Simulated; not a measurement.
# How fast states decay through SrLiBr3, part 2 of 3

Aim: relax a made-up compound, SrLiBr3, and see how good a tunnel barrier it would be. It is built by putting Li for Cs in the CsSrBr3 structure of space group P1, with the volume rescaled by atomic radii. The parent structure comes from the Materials Project.

r2SCAN DFT, plane waves, PAW files (the session's first sound run).

So far. Step 2 (Relaxing the new crystal): The largest force component on a free atom ends at 0.012 eV/Å.

The structure was built from a prototype and need not be the compound's stable phase.

### Step 3. Band edges

The energy window and the wavevectors of the next steps follow from the band edges, so these are searched first, off the mesh as well.

Input file input.yaml:

```yaml
crystal:
  lattice:
    - [6.0451079578, -0.1873221955, -0.186184347]
    - [-0.1816126757, 6.0445626519, 0.1827808427]
    - [-0.1806170165, 0.1845830873, 6.0447328651]
  atoms:
    - { symbol: Li, position: [-0.1601022939, 0.1744176523, 0.1723061589] }
    - { symbol: Sr, position: [0.5320303122, 0.4815365335, 0.4797201329] }
    - { symbol: Br, position: [0.5757864664, 0.4371652007, 0.9764696825] }
    - { symbol: Br, position: [0.0353754215, 0.4385376095, 0.4353125148] }
    - { symbol: Br, position: [0.5769090838, -0.021656996, 0.4361895009] }
kpoints:
  mp_grid: { grid: [4, 4, 4] }
  band_path: { path: [VBM, CBM], npoints: 30 }
scf:
  occupations: { method: fixed }
hamiltonian:
  xc: r2scan
output:
  eigenvalues: true
  write_potential: true
  write_density: true
  volumetric_format: npy
```

Started as:

```sh
$ dft run input.yaml --threads 2 --pin off --max-ram 4096MiB --backend cpu --events-out ev --progress --plain --runs-dir out
```

Numbers of over 12 decimals in the logs are rounded to 6 here.

The log of the run:

```text
[...]
Crystal: 5 atoms, lattice volume = 220.274 Å³
Basis set: ecut = 500 eV, 5575 PW (Γ), exchange–correlation on 180×180×180 points (64 copies of the dense FFT grid, shifted against one another)
Bands: 22, of which v1, the nominal top of the filled ones, is band 17 counted from 1 (16 counted from 0)
Symmetry: 1 space group operations
[...]
k-points: 36 of 64 (time reversal used)
[...]
SCF iter   1: F=—  HF=-12148.739595 eV  |F-HF|=—  |Δ(HF+E_count)|=         —  Δρ=2.29e-3  dr2=2.29e-2  dr2_τ=1.28e-2  ethr=1.77e-3  ⟨swp⟩=7.1  Hψ=4332  notcnv=0  defer=81
[...]
SCF iter   6: F=-12148.805359 eV  HF=-12148.805359 eV  |F-HF|=2.32e-8  |Δ(HF+E_count)|=   3.31e-7  Δρ=2.71e-6  dr2=1.96e-8  dr2_τ=1.83e-9  ethr=2.94e-10  ⟨swp⟩=14.9  Hψ=5070  notcnv=0
SCF 1 converged in 6 iterations: F = -12148.805359 eV  dr2 = 1.96e-8
[...]
NSCF: frozen V_eff on 112 k-points
[...]
WARN: The input density's exchange-correlation potential varies sharply where the density is thin. Do not read a vacuum level from v_tot or v_xc, or from such a field of the output density. On a cell that repeats whose density bears no net charge and no dipole along the vacuum's axis use v_es (v_loc + v_h of the components); under efield.dipole_correction with no amplitude use v_es + v_field, which holds any external [...]
SCF converged after 6 iterations
Free energy (F): -12148.805359 eV
[...]
Internal energy: -12148.805359 eV  (E = F + TS)
E sigma→0 (E₀):  -12148.805359 eV
Fermi energy:    -0.848843 eV
[...]
--- Band table (eV; the first three rows and the last of 36) ---
  k-point 0: bands = [... 13 lower, -1.5717, -1.2340, -1.2337, -1.1293, 3.9929, 5.0415, 5.1376, 5.1394, ... 1 higher]
  k-point 1: bands = [... 13 lower, -1.7169, -1.3778, -1.3071, -1.1683, 4.4215, 5.1210, 5.2948, 5.5319, ... 1 higher]
  k-point 2: bands = [... 13 lower, -1.8069, -1.4307, -1.4089, -1.1843, 5.0333, 5.3184, 5.3815, 5.9234, ... 1 higher]
  k-point 35: bands = [... 13 lower, -2.1454, -1.1864, -1.1859, -0.8488, 5.2666, 6.4983, 6.6549, 6.6569, ... 1 higher]
```

The job ended after 79 s (2 threads of Arm Neoverse V2, shared host; peak memory 0.86 GiB; 2.6 min of CPU time).

Numbers from this step:

- Fermi energy: -0.8488 eV
- gap on the k-mesh: 4.842 eV
- gap on path: 4.842 eV, by band count; negative where bands overlap
- direct gap on path: 5.122 eV
- edge places on path: 0, 0.9199 1/A along the path

The electronic bands at the labelled points (eV, zero at the Fermi level (highest filled level under fixed occupations); v1 is the highest filled band, c1 the lowest empty one):

| point | v4 | v3 | v2 | v1 | c1 | c2 | c3 | c4 |
| --- | --- | --- | --- | --- | --- | --- | --- | --- |
| VBM | -1.30 | -0.34 | -0.34 | 0.00 | 6.12 | 7.35 | 7.50 | 7.51 |
| halfway | -0.98 | -0.63 | -0.52 | -0.27 | 5.82 | 6.27 | 6.66 | 6.70 |
| CBM | -0.72 | -0.39 | -0.38 | -0.28 | 4.84 | 5.89 | 5.99 | 5.99 |

The searched edges give 4.84 eV, as on the mesh.

### Step 4. Complex bands, plane (100)

This step: r2SCAN DFT, plane waves, PAW files; complex bands by layer matching along the plane's normal.

The same crystal is laid in a cell whose first two vectors span the (100) plane (indices of the standard conventional cell, whose axes can be ordered otherwise than in the bulk input). At fixed energy and wavevector in the plane the solver finds all kz, real and complex. A few wavevectors are listed, (0, 0) and (-0.5, -0.5) in units of the plane's reciprocal vectors; the slowest state needn't be among them.

Input file input.yaml:

```yaml
crystal:
  lattice:
    - [6.050052037, 0.0, 0.0]
    - [0.37245758, 6.038771745, 0.0]
    - [-0.374241394, -0.349818069, 6.029150449]
  atoms:
    - { symbol: Li, position: [0.1744176523, 0.1723061589, 0.8398977061] }
    - { symbol: Sr, position: [0.4815365335, 0.4797201329, 0.5320303122] }
    - { symbol: Br, position: [0.4371652007, 0.9764696825, 0.5757864664] }
    - { symbol: Br, position: [0.4385376095, 0.4353125148, 0.0353754215] }
    - { symbol: Br, position: [0.978343004, 0.4361895009, 0.5769090838] }
kpoints:
  mp_grid: { grid: [4, 4, 4] }
scf:
  occupations: { method: fixed }
hamiltonian:
  xc: r2scan
output:
  eigenvalues: true
  transmission:
    leads: [[0, 0]]
    kpoints: [[0.0, 0.0], [-0.5, -0.5]]
    e_range: [-1.0, 5.84]
    de: 0.11
```

The log of the run:

```text
[...]
Crystal: 5 atoms, lattice volume = 220.274 Å³
Basis set: ecut = 500 eV, 5575 PW (Γ), exchange–correlation on 180×180×180 points (64 copies of the dense FFT grid, shifted against one another)
Bands: 22, of which v1, the nominal top of the filled ones, is band 17 counted from 1 (16 counted from 0)
Symmetry: 1 space group operations
[...]
k-points: 36 of 64 (time reversal used)
[...]
SCF iter   1: F=—  HF=-12148.739623 eV  |F-HF|=—  |Δ(HF+E_count)|=         —  Δρ=2.29e-3  dr2=2.29e-2  dr2_τ=1.28e-2  ethr=1.77e-3  ⟨swp⟩=7.1  Hψ=4362  notcnv=0  defer=83
[...]
SCF iter   6: F=-12148.805359 eV  HF=-12148.805359 eV  |F-HF|=2.33e-8  |Δ(HF+E_count)|=   3.32e-7  Δρ=2.73e-6  dr2=1.96e-8  dr2_τ=1.85e-9  ethr=2.94e-10  ⟨swp⟩=14.9  Hψ=5071  notcnv=0
SCF 1 converged in 6 iterations: F = -12148.805359 eV  dr2 = 1.96e-8
[...]
transmission: 12 of 24 steps passed
transmission: 24 of 24 steps passed
SCF converged after 6 iterations
Free energy (F): -12148.805359 eV
[...]
Internal energy: -12148.805359 eV  (E = F + TS)
E sigma→0 (E₀):  -12148.805359 eV
Fermi energy:    -0.848845 eV
[...]
--- Band table (eV; the first three rows and the last of 36) ---
  k-point 0: bands = [... 13 lower, -1.5717, -1.2340, -1.2337, -1.1293, 3.9929, 5.0415, 5.1376, 5.1394, ... 1 higher]
  k-point 1: bands = [... 13 lower, -1.7174, -1.3771, -1.3073, -1.1682, 4.4218, 5.1222, 5.2957, 5.5332, ... 1 higher]
  k-point 2: bands = [... 13 lower, -1.8080, -1.4297, -1.4093, -1.1841, 5.0356, 5.3186, 5.3831, 5.9233, ... 1 higher]
  k-point 35: bands = [... 13 lower, -2.1454, -1.1864, -1.1859, -0.8488, 5.2666, 6.4983, 6.6549, 6.6569, ... 1 higher]
--- Transmission ---
  basis      : 383 plane waves across, 12 finite elements along
  points     : 2, as listed
  energies   : 63 from -1.000000 to 5.820000 eV about the Fermi level, 0.110000 eV apart; the leads are filled to 2.420877 eV, and channels, transmission and decay are at 2.410000 eV
  crystal 0  : Sr1Br3Li1, at the sites [0, 0], period 6.0292 Å: whole cells are its period
    offset         : up to 0.0000 Å between an atom of the period and one for which it stands
    channels       : 0.000000e0 a spin
    conductance    : none, the energies end too early or step too widely for 300 K: set another output.transmission.e_range or a lower de, or, where they end at an eighth of basis.ecutwfc, a higher one
    slowest decay  : 0.3679 /Å at (0.0000, 0.0000)
```

It took 2.9 min on 2 threads; peak memory 1.7 GiB.

This step gave:

```
level to which the leads are filled                       : 2.421 eV from the Fermi level
decay constant at the filling level, zone centre          : 0.3679 Å⁻¹
decay constant at the filling level, slowest listed point : 0.3679 Å⁻¹
```

K parallel (0, 0); values up to 1.5 1/Å, a degenerate pair printed once or twice; energies at which all values exceed this have no row. Table of Im kz of the slowest decaying states by energy, zero at the highest filled level on the SCF mesh:

| energy (eV) | decay 1 (Å⁻¹) | decay 2 (Å⁻¹) | decay 3 (Å⁻¹) | decay 4 (Å⁻¹) |
| --- | --- | --- | --- | --- |
| -1.000 | 0.223 | 0.273 | 0.338 | 0.930 |
| -0.450 | 0.426 | 0.635 | 0.919 | 1.37 |
| -0.010 | 0.236 | 0.343 | 0.517 | 0.564 |
| 0.540 | 0.311 | 0.476 | 0.557 | 0.630 |
| 0.980 | 0.341 | 0.521 | 0.568 | 0.648 |
| 1.530 | 0.361 | 0.547 | 0.566 | 0.654 |
| 1.970 | 0.368 | 0.552 | 0.556 | 0.651 |
| 2.520 | 0.367 | 0.534 | 0.545 | 0.639 |
| 2.960 | 0.357 | 0.510 | 0.531 | 0.624 |
| 3.510 | 0.331 | 0.473 | 0.503 | 0.600 |
| 3.950 | 0.293 | 0.437 | 0.471 | 0.577 |
| 4.500 | 0.201 | 0.384 | 0.419 | 0.543 |
| 5.050 | 0.319 | 0.347 | 0.501 | 0.729 |
| 5.490 | 0.251 | 0.262 | 0.461 | 0.586 |

K parallel (-0.5, -0.5); values up to 1.5 1/Å, a degenerate pair printed once or twice; energies at which all values exceed this have no row. Im kz of the slowest decaying states against energy, zero at the highest filled level on the SCF mesh:

| energy (eV) | decay 1 (Å⁻¹) | decay 2 (Å⁻¹) | decay 3 (Å⁻¹) | decay 4 (Å⁻¹) |
| --- | --- | --- | --- | --- |
| -1.00 | 0.0326 | 0.0869 | 0.782 | 0.958 |
| -0.67 | 0.0927 | 0.175 | 0.844 | 0.981 |
| -0.34 | 0.287 | 0.788 | 0.878 | 0.955 |
| -0.01 | 0.320 | 0.336 | 0.902 | 0.975 |
| 0.32 | 0.361 | 0.367 | 0.442 | 0.879 |
| 0.76 | 0.394 | 0.539 | 0.581 | 0.786 |
| 1.09 | 0.408 | 0.687 | 0.694 | 0.868 |
| 1.42 | 0.418 | 0.686 | 0.698 | 0.859 |
| 1.75 | 0.425 | 0.682 | 0.697 | 0.845 |
| 2.08 | 0.429 | 0.674 | 0.693 | 0.827 |
| 2.41 | 0.431 | 0.663 | 0.685 | 0.807 |
| 2.74 | 0.431 | 0.649 | 0.675 | 0.784 |
| 3.07 | 0.429 | 0.633 | 0.662 | 0.758 |
| 3.40 | 0.426 | 0.614 | 0.646 | 0.728 |
| 3.73 | 0.422 | 0.592 | 0.627 | 0.696 |
| 4.06 | 0.416 | 0.566 | 0.606 | 0.660 |
| 4.50 | 0.408 | 0.526 | 0.574 | 0.604 |
| 4.83 | 0.401 | 0.491 | 0.545 | 0.554 |
| 5.16 | 0.396 | 0.450 | 0.496 | 0.513 |
| 5.49 | 0.390 | 0.400 | 0.421 | 0.475 |
| 5.82 | 0.313 | 0.341 | 0.383 | 0.431 |

At the listed wavevectors the last open channel is at -0.01 eV and the next at +4.94 eV on the grid. At +2.41 eV, the grid energy nearest the filling level (the middle of the gap on the SCF mesh), the slowest state at the listed wavevectors decays with κ = 0.368 Å⁻¹, its amplitude falling by e over 2.7 Å. Through 1 nm of this crystal that state's transmission falls by exp(−2 × 0.368 Å⁻¹ × 10 Å) = 6.4e-4.

### Step 5. Decay over the two-dimensional zone

The listed points could miss the slowest state, so one energy near mid-gap is solved on a mesh of 8×8.

Edit input.yaml of step 4 so:

```diff
@@ -19,6 +19,2 @@
   eigenvalues: true
-  transmission:
-    leads: [[0, 0]]
-    kpoints: [[0.0, 0.0], [-0.5, -0.5]]
-    e_range: [-1.0, 5.84]
-    de: 0.11
+  transmission: { leads: [[0, 0]], kmesh: [8, 8], e_range: [2.42, 2.43], de: 0.05 }
```

The log of the run:

```text
[...]
Crystal: 5 atoms, lattice volume = 220.274 Å³
Basis set: ecut = 500 eV, 5575 PW (Γ), exchange–correlation on 180×180×180 points (64 copies of the dense FFT grid, shifted against one another)
Bands: 22, of which v1, the nominal top of the filled ones, is band 17 counted from 1 (16 counted from 0)
Symmetry: 1 space group operations
[...]
k-points: 36 of 64 (time reversal used)
[...]
SCF iter   1: F=—  HF=-12148.739623 eV  |F-HF|=—  |Δ(HF+E_count)|=         —  Δρ=2.29e-3  dr2=2.29e-2  dr2_τ=1.28e-2  ethr=1.77e-3  ⟨swp⟩=7.1  Hψ=4362  notcnv=0  defer=83
[...]
SCF iter   6: F=-12148.805359 eV  HF=-12148.805359 eV  |F-HF|=2.33e-8  |Δ(HF+E_count)|=   3.32e-7  Δρ=2.73e-6  dr2=1.96e-8  dr2_τ=1.85e-9  ethr=2.94e-10  ⟨swp⟩=14.9  Hψ=5071  notcnv=0
SCF 1 converged in 6 iterations: F = -12148.805359 eV  dr2 = 1.96e-8
[...]
transmission: 60 of 340 steps passed
transmission: 90 of 340 steps passed
[...]
transmission: 340 of 340 steps passed
SCF converged after 6 iterations
Free energy (F): -12148.805359 eV
[...]
Internal energy: -12148.805359 eV  (E = F + TS)
E sigma→0 (E₀):  -12148.805359 eV
Fermi energy:    -0.848845 eV
[...]
--- Band table (eV; the first three rows and the last of 36) ---
  k-point 0: bands = [... 13 lower, -1.5717, -1.2340, -1.2337, -1.1293, 3.9929, 5.0415, 5.1376, 5.1394, ... 1 higher]
  k-point 1: bands = [... 13 lower, -1.7174, -1.3771, -1.3073, -1.1682, 4.4218, 5.1222, 5.2957, 5.5332, ... 1 higher]
  k-point 2: bands = [... 13 lower, -1.8080, -1.4297, -1.4093, -1.1841, 5.0356, 5.3186, 5.3831, 5.9233, ... 1 higher]
  k-point 35: bands = [... 13 lower, -2.1454, -1.1864, -1.1859, -0.8488, 5.2666, 6.4983, 6.6549, 6.6569, ... 1 higher]
--- Transmission ---
  basis      : 383 plane waves across, 10 finite elements along
  points     : 34, standing for a mesh of 8 x 8
  energies   : 1 from 2.420000 to 2.420000 eV about the Fermi level; the leads are filled to 2.420877 eV, and channels, transmission and decay are at 2.420000 eV
  crystal 0  : Sr1Br3Li1, at the sites [0, 0], period 6.0292 Å: whole cells are its period
[...]
channels       : 0.000000e0 a spin
    conductance    : none, crystal 0 has no channel at the energies, or these end too early or step too widely for 300 K: set another output.transmission.e_range or a lower de, or, where they end at an eighth of basis.ecutwfc, a higher one
    slowest decay  : 0.3679 /Å at (0.0000, 0.0000)
```

The job ended after 3.8 min (2 threads; peak memory 1.8 GiB; 7.3 min of CPU time).

This step gave:

```yaml
least_decay_constant_on_the_mesh: 0.3679 Å⁻¹
```

Slowest decay constant (1/Å; 0 where a channel is open) over k1 and k2. At 2.4200 eV from the Fermi level.

Values, 8 rows by 8 columns:
```
0.430 0.430 0.426 0.415 0.404 0.411 0.422 0.428
0.425 0.426 0.422 0.408 0.395 0.401 0.414 0.422
0.415 0.415 0.409 0.392 0.378 0.386 0.401 0.411
0.407 0.405 0.395 0.378 0.368 0.378 0.395 0.405
0.415 0.411 0.401 0.386 0.378 0.392 0.409 0.415
0.425 0.422 0.414 0.401 0.395 0.408 0.422 0.426
0.430 0.428 0.422 0.411 0.404 0.415 0.426 0.430
0.431 0.430 0.425 0.415 0.407 0.415 0.425 0.430
```
Columns: k1 (b1) from -0.5 to 0.375; rows upwards: k2 (b2) from -0.5 to 0.375.

The least value on the mesh is 0.368 Å⁻¹ at +2.42 eV. At that energy the listed points give about 0.368 Å⁻¹ by interpolation, so the mesh holds no clearly slower state.

### Step 6. Decaying states in the gap, plane (001)

The same for the (001) plane, at (0, 0) and (-0.5, -0.5), to see how the decay depends on direction.

Input file input.yaml:

```yaml
crystal:
  lattice:
    - [6.050874684, 0.0, 0.0]
    - [-0.374190514, 6.038469269, 0.0]
    - [-0.372154545, 0.350110425, 6.028632724]
  atoms:
    - { symbol: Li, position: [0.8398977061, 0.1744176523, 0.1723061589] }
    - { symbol: Sr, position: [0.5320303122, 0.4815365335, 0.4797201329] }
    - { symbol: Br, position: [0.5757864664, 0.4371652007, 0.9764696825] }
    - { symbol: Br, position: [0.0353754215, 0.4385376095, 0.4353125148] }
    - { symbol: Br, position: [0.5769090838, 0.978343004, 0.4361895009] }
kpoints:
  mp_grid: { grid: [4, 4, 4] }
scf:
  occupations: { method: fixed }
hamiltonian:
  xc: r2scan
output:
  eigenvalues: true
  transmission:
    leads: [[0, 0]]
    kpoints: [[0.0, 0.0], [-0.5, -0.5]]
    e_range: [-1.0, 5.84]
    de: 0.11
```

The log of the run:

```text
[...]
Crystal: 5 atoms, lattice volume = 220.274 Å³
Basis set: ecut = 500 eV, 5575 PW (Γ), exchange–correlation on 180×180×180 points (64 copies of the dense FFT grid, shifted against one another)
Bands: 22, of which v1, the nominal top of the filled ones, is band 17 counted from 1 (16 counted from 0)
Symmetry: 1 space group operations
[...]
k-points: 36 of 64 (time reversal used)
[...]
SCF iter   1: F=—  HF=-12148.739594 eV  |F-HF|=—  |Δ(HF+E_count)|=         —  Δρ=2.29e-3  dr2=2.29e-2  dr2_τ=1.28e-2  ethr=1.77e-3  ⟨swp⟩=7.1  Hψ=4331  notcnv=0  defer=81
[...]
SCF iter   6: F=-12148.805359 eV  HF=-12148.805359 eV  |F-HF|=2.32e-8  |Δ(HF+E_count)|=   3.31e-7  Δρ=2.71e-6  dr2=1.97e-8  dr2_τ=1.85e-9  ethr=2.94e-10  ⟨swp⟩=14.9  Hψ=5073  notcnv=0
SCF 1 converged in 6 iterations: F = -12148.805359 eV  dr2 = 1.97e-8
[...]
transmission: 12 of 24 steps passed
transmission: 24 of 24 steps passed
SCF converged after 6 iterations
Free energy (F): -12148.805359 eV
[...]
Internal energy: -12148.805359 eV  (E = F + TS)
E sigma→0 (E₀):  -12148.805359 eV
Fermi energy:    -0.848843 eV
[...]
--- Band table (eV; the first three rows and the last of 36) ---
  k-point 0: bands = [... 13 lower, -1.5717, -1.2340, -1.2337, -1.1293, 3.9929, 5.0415, 5.1376, 5.1394, ... 1 higher]
  k-point 1: bands = [... 13 lower, -1.7169, -1.3778, -1.3071, -1.1683, 4.4215, 5.1210, 5.2948, 5.5319, ... 1 higher]
  k-point 2: bands = [... 13 lower, -1.8069, -1.4307, -1.4089, -1.1843, 5.0333, 5.3184, 5.3815, 5.9234, ... 1 higher]
  k-point 35: bands = [... 13 lower, -2.1454, -1.1864, -1.1859, -0.8488, 5.2666, 6.4983, 6.6549, 6.6569, ... 1 higher]
--- Transmission ---
  basis      : 383 plane waves across, 12 finite elements along
  points     : 2, as listed
[...]
crystal 0  : Br3Li1Sr1, at the sites [0, 0], period 6.0286 Å: whole cells are its period
[...]
channels       : 0.000000e0 a spin
[...]
slowest decay  : 0.3684 /Å at (0.0000, 0.0000)
```

Elapsed: 3.1 min, on 2 threads; peak memory 1.7 GiB; 5.3 min of CPU time.

Numbers from this step:

| Property | Result |
| --- | --- |
| decay constant at the filling level, zone centre | 0.3684 Å⁻¹ |
| decay constant at the filling level, slowest listed point | 0.3684 Å⁻¹ |

K parallel (0, 0); values up to 1.5 1/Å, a degenerate pair printed once or twice; energies at which all values exceed this have no row. Im kz of the slowest decaying states against energy, zero at the highest filled level on the SCF mesh:

| energy (eV) | decay 1 (Å⁻¹) | decay 2 (Å⁻¹) | decay 3 (Å⁻¹) | decay 4 (Å⁻¹) |
| --- | --- | --- | --- | --- |
| -1.00 | 0.227 | 0.271 | 0.339 | 0.928 |
| -0.67 | 0.184 | 0.210 | 0.373 | 0.442 |
| -0.34 | 0.101 | 0.149 | 0.264 | 0.460 |
| -0.01 | 0.236 | 0.343 | 0.516 | 0.563 |
| 0.32 | 0.288 | 0.439 | 0.545 | 0.611 |
| 0.76 | 0.328 | 0.502 | 0.564 | 0.640 |
| 1.09 | 0.346 | 0.529 | 0.568 | 0.650 |
| 1.42 | 0.359 | 0.544 | 0.567 | 0.654 |
| 1.75 | 0.366 | 0.551 | 0.562 | 0.653 |
| 2.08 | 0.369 | 0.552 | 0.552 | 0.648 |
| 2.41 | 0.368 | 0.539 | 0.548 | 0.641 |
| 2.74 | 0.363 | 0.522 | 0.540 | 0.631 |
| 3.07 | 0.354 | 0.503 | 0.527 | 0.619 |
| 3.40 | 0.338 | 0.481 | 0.510 | 0.605 |
| 3.73 | 0.315 | 0.455 | 0.488 | 0.589 |
| 4.06 | 0.280 | 0.427 | 0.462 | 0.571 |
| 4.50 | 0.201 | 0.384 | 0.419 | 0.543 |
| 4.83 | 0.0393 | 0.347 | 0.379 | 0.519 |
| 5.16 | 0.304 | 0.329 | 0.492 | 0.698 |
| 5.49 | 0.251 | 0.262 | 0.461 | 0.585 |
| 5.82 | 0.157 | 0.159 | 0.367 | 0.427 |

K parallel (-0.5, -0.5); values up to 1.5 1/Å, a degenerate pair printed once or twice; energies at which all values exceed this have no row. Im kz of the slowest decaying states against energy, zero at the highest filled level on the SCF mesh:

| energy (eV) | decay 1 (Å⁻¹) | decay 2 (Å⁻¹) | decay 3 (Å⁻¹) | decay 4 (Å⁻¹) |
| --- | --- | --- | --- | --- |
| -1.00 | 0.0324 | 0.0858 | 0.783 | 0.954 |
| -0.78 | 0.119 | 0.137 | 0.829 | 0.968 |
| -0.45 | 0.262 | 0.869 | 0.934 | 0.961 |
| -0.23 | 0.189 | 0.307 | 0.658 | 0.890 |
| -0.01 | 0.320 | 0.336 | 0.901 | 0.975 |
| 0.10 | 0.216 | 0.348 | 0.365 | 0.894 |
| 0.32 | 0.361 | 0.367 | 0.441 | 0.878 |
| 0.65 | 0.389 | 0.497 | 0.543 | 0.821 |
| 0.87 | 0.400 | 0.585 | 0.631 | 0.738 |
| 1.20 | 0.412 | 0.687 | 0.695 | 0.866 |
| 1.42 | 0.418 | 0.686 | 0.698 | 0.859 |
| 1.75 | 0.425 | 0.681 | 0.697 | 0.845 |
| 1.97 | 0.428 | 0.677 | 0.695 | 0.833 |
| 2.30 | 0.431 | 0.667 | 0.688 | 0.814 |
| 2.52 | 0.431 | 0.659 | 0.682 | 0.800 |
| 2.85 | 0.431 | 0.644 | 0.671 | 0.775 |
| 3.07 | 0.430 | 0.633 | 0.662 | 0.758 |
| 3.40 | 0.427 | 0.613 | 0.646 | 0.728 |
| 3.62 | 0.424 | 0.599 | 0.634 | 0.707 |
| 3.95 | 0.419 | 0.575 | 0.614 | 0.672 |
| 4.17 | 0.415 | 0.557 | 0.599 | 0.646 |
| 4.50 | 0.409 | 0.526 | 0.574 | 0.603 |
| 4.72 | 0.404 | 0.503 | 0.555 | 0.571 |
| 5.05 | 0.398 | 0.464 | 0.516 | 0.524 |
| 5.27 | 0.394 | 0.434 | 0.473 | 0.501 |
| 5.60 | 0.382 | 0.389 | 0.391 | 0.462 |
| 5.82 | 0.313 | 0.341 | 0.383 | 0.431 |

At the listed wavevectors the last open channel is at -0.01 eV and the next at +4.94 eV on the grid. At +2.41 eV, the grid energy nearest the filling level (the middle of the gap on the SCF mesh), the slowest state at the listed wavevectors decays with κ = 0.368 Å⁻¹, its amplitude falling by e over 2.7 Å; the first such run, plane (100), gave 0.368 Å⁻¹.

(Part 2 of 3 ends here.)

[Logs are printed without paths, hosts, clocks, repeated set-up lines and the standing remarks that a program may print on its own settings, such as how far it seeks lower states.]

[Hosts, paths, dates, database ids (printed as entryN), source tags and the programs' standing remarks are cut or masked in the printed files.]
